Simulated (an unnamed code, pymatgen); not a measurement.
# KFe₄As₃: diffraction from a script

Wanted: positions, intensities and indices of the lines of KFe4As3. The structure is made up (other elements in a known structure type) and was relaxed with DFT (PBE) in that symmetry; it need not be stable.

Library: pymatgen 2026.9.24; kinematic powder X-ray diffraction, neutral independent atoms without anomalous dispersion, Lorentz-polarisation factor of an unpolarised beam without monochromator.

## Run 1: X-rays of λ = 0.7749 Å

File sample.cif:

```cif
data_sample
_cell_length_a 3.84662
_cell_length_b 3.84662
_cell_length_c 34.50571
_cell_angle_alpha 90.0000
_cell_angle_beta 90.0000
_cell_angle_gamma 120.0000
_space_group_name_H-M_alt 'R-3m'
_space_group_IT_number 166
loop_
_space_group_symop_operation_xyz
  'x,y,z'
  '-x,-y,-z'
  '-y,x-y,z'
  'y,-x+y,-z'
  '-x+y,-x,z'
  'x-y,x,-z'
  'y,x,-z'
  '-y,-x,z'
  'x-y,-y,-z'
  '-x+y,y,z'
  '-x,-x+y,-z'
  'x,x-y,z'
  'x+666667/1000000,y+333333/1000000,z+333333/1000000'
  '-x+666667/1000000,-y+333333/1000000,-z+333333/1000000'
  '-y+666667/1000000,x-y+333333/1000000,z+333333/1000000'
  'y+666667/1000000,-x+y+333333/1000000,-z+333333/1000000'
  '-x+y+666667/1000000,-x+333333/1000000,z+333333/1000000'
  'x-y+666667/1000000,x+333333/1000000,-z+333333/1000000'
  'y+666667/1000000,x+333333/1000000,-z+333333/1000000'
  '-y+666667/1000000,-x+333333/1000000,z+333333/1000000'
  'x-y+666667/1000000,-y+333333/1000000,-z+333333/1000000'
  '-x+y+666667/1000000,y+333333/1000000,z+333333/1000000'
  '-x+666667/1000000,-x+y+333333/1000000,-z+333333/1000000'
  'x+666667/1000000,x-y+333333/1000000,z+333333/1000000'
  'x+333333/1000000,y+666667/1000000,z+666667/1000000'
  '-x+333333/1000000,-y+666667/1000000,-z+666667/1000000'
  '-y+333333/1000000,x-y+666667/1000000,z+666667/1000000'
  'y+333333/1000000,-x+y+666667/1000000,-z+666667/1000000'
  '-x+y+333333/1000000,-x+666667/1000000,z+666667/1000000'
  'x-y+333333/1000000,x+666667/1000000,-z+666667/1000000'
  'y+333333/1000000,x+666667/1000000,-z+666667/1000000'
  '-y+333333/1000000,-x+666667/1000000,z+666667/1000000'
  'x-y+333333/1000000,-y+666667/1000000,-z+666667/1000000'
  '-x+y+333333/1000000,y+666667/1000000,z+666667/1000000'
  '-x+333333/1000000,-x+y+666667/1000000,-z+666667/1000000'
  'x+333333/1000000,x-y+666667/1000000,z+666667/1000000'
loop_
_atom_site_label
_atom_site_type_symbol
_atom_site_fract_x
_atom_site_fract_y
_atom_site_fract_z
_atom_site_occupancy
  As1 As 0.000000 0.000000 0.000000 1
  As2 As 0.000000 0.000000 0.76205 1
  Fe1 Fe 0.000000 0.000000 0.69245 1
  Fe2 Fe 0.000000 0.000000 0.93177 1
  K1 K 0.666667 0.333333 0.833333 1
```

run.py:

```python
from pymatgen.analysis.diffraction.xrd import XRDCalculator
from pymatgen.core import Structure

s = Structure.from_file("sample.cif")
print(s.composition.formula, "|", len(s), "sites | density %.3f g/cm^3" % s.density)
calc = XRDCalculator(wavelength=0.7749, debye_waller_factors={"As": 0.31, "Fe": 0.27, "K": 0.3})
pat = calc.get_pattern(s, two_theta_range=(0, 35))
print("two_theta,d_spacing,intensity,reflections")
for tt, d, i, hkls in zip(pat.x, pat.d_hkls, pat.y, pat.hkls):
    if i < 0.5:
        continue
    print(f"{tt:.3f},{d:.4f},{i:.2f}," + " ".join("(" + " ".join(map(str, h["hkl"])) + ")x%d" % h["multiplicity"] for h in hkls))
```

```console
$ python run.py
```

```text
K3 Fe12 As9 | 24 sites | density 5.490 g/cm^3
two_theta,d_spacing,intensity,reflections
3.861,11.5019,100.00,(0 0 0 3)x2
7.726,5.7510,3.18,(0 0 0 6)x2
11.600,3.8340,1.40,(0 0 0 9)x2
13.420,3.3159,12.08,(1 0 -1 1)x12
13.606,3.2709,1.85,(1 0 -1 2)x12
14.324,3.1076,55.22,(1 0 -1 4)x12
14.841,3.0000,5.50,(1 0 -1 5)x12
15.488,2.8755,10.44,(0 0 0 12)x2
16.139,2.7601,4.85,(1 0 -1 7)x12
18.607,2.3966,1.49,(1 0 -1 10)x12
19.393,2.3004,0.67,(0 0 0 15)x2
19.536,2.2837,9.33,(1 0 -1 11)x12
21.514,2.0759,36.83,(1 0 -1 13)x12
22.554,1.9814,2.93,(1 0 -1 14)x12
23.243,1.9233,53.65,(2 -1 -1 0)x6
23.571,1.8970,7.89,(2 -1 -1 3)x12
24.528,1.8240,1.12,(2 -1 -1 6)x12
24.716,1.8104,23.99,(1 0 -1 16)x12
25.833,1.7333,10.90,(1 0 -1 17)x12
26.050,1.7191,1.21,(2 -1 -1 9)x12
26.934,1.6637,1.80,(2 0 -2 1)x12
27.409,1.6354,8.77,(2 0 -2 4)x12
27.690,1.6191,0.71,(2 0 -2 5)x12
28.052,1.5987,11.23,(2 -1 -1 12)x12
28.126,1.5945,0.82,(1 0 -1 19)x12
28.427,1.5780,0.84,(2 0 -2 7)x12
29.299,1.5320,1.38,(1 0 -1 20)x12
30.447,1.4755,1.01,(2 -1 -1 15)x12
30.541,1.4711,2.27,(2 0 -2 11)x12
31.879,1.4109,10.73,(2 0 -2 13)x12
32.610,1.3800,0.85,(2 0 -2 14)x12
32.907,1.3679,0.92,(1 0 -1 23)x12
34.185,1.3182,8.13,(2 0 -2 16)x12
```

Run time: 1.5 s on 4 threads of Arm Neoverse V1, on a shared host, peak memory 0.21 GiB.

33 lines are printed; the strongest is 003 at 3.86° (d = 11.502 Å).

**Reading.** The cell of run 1 is trigonal, R-3m. All indices obey -h+k+l=3n, so the lattice is rhombohedrally centred (R). The space group sets no further condition on zones or rows. Absences alone leave R3, R-3, R32, R3m and R-3m; intensities must choose among them. pymatgen writes hexagonal indices with four numbers and prints one member of each family of equal d, which need not be the member that the centring allows; its multiplicities count absent members too.

[Logs are printed without paths, hosts, clocks, repeated set-up lines and the standing remarks that a program may print on its own settings, such as how far it seeks lower states.]

[A formula made up here can match a known compound.]
